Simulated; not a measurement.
Computed results, one entry a study.

```xyz
14
Lattice="12.803 0.000 0.000 0.000 14.887 0.000 0.000 0.000 2.452" Properties=species:S:1:pos:R:3 subject="Fe wire along [111], 14 atoms a period: bands along the axis" method="DFT PBE, plane waves, PAW; relaxation of a wire's period; PAW set soft_1 (and 1 further level or step)" program="unnamed code" settings_of_one_run="cutoff 420 eV, 1×1×33 k-mesh, Fermi-Dirac occupations, smearing width 0.05 eV, collinear spin, PAW set soft 1, starting moments on Fe, summing to 33.6 μB" cost="2 runs, 4.9 min in all on 4 threads of Intel Xeon 6975P-C (Granite Rapids), shared host (the runs of this entry)" notes="The run is spin-polarised, with a total moment of 38.01 μB a cell (absolute 39.20). Values taken over the cell’s volume include its vacuum. No search over magnetic orders was made; another may lie lower." cell_length_pbe="2.452 Å" absolute_moment_pbe="39.2 μB" ballistic_conductance_by_band_crossings_a_lower_bound_pbe="10 G₀"
Fe    5.381    6.856   -0.032
Fe    7.395    3.473    0.060
Fe    9.423    6.873    0.019
Fe    3.439    5.735    0.720
Fe    5.414    9.159    0.817
Fe    7.390    5.728    0.818
Fe    9.364    9.153    0.915
Fe    3.381    8.014    1.616
Fe    5.381    4.543    1.617
Fe    5.409   11.414    1.575
Fe    7.422    8.032    1.667
Fe    9.340    4.595    1.575
Fe    3.463   10.293    0.060
Fe    7.423   10.345    0.018
```

[Logs are printed without paths, hosts, clocks, repeated set-up lines and the standing remarks that a program may print on its own settings, such as how far it seeks lower states.]

[Hosts, paths, dates, database ids (printed as entryN), source tags and the programs' standing remarks are cut or masked in the printed files.]
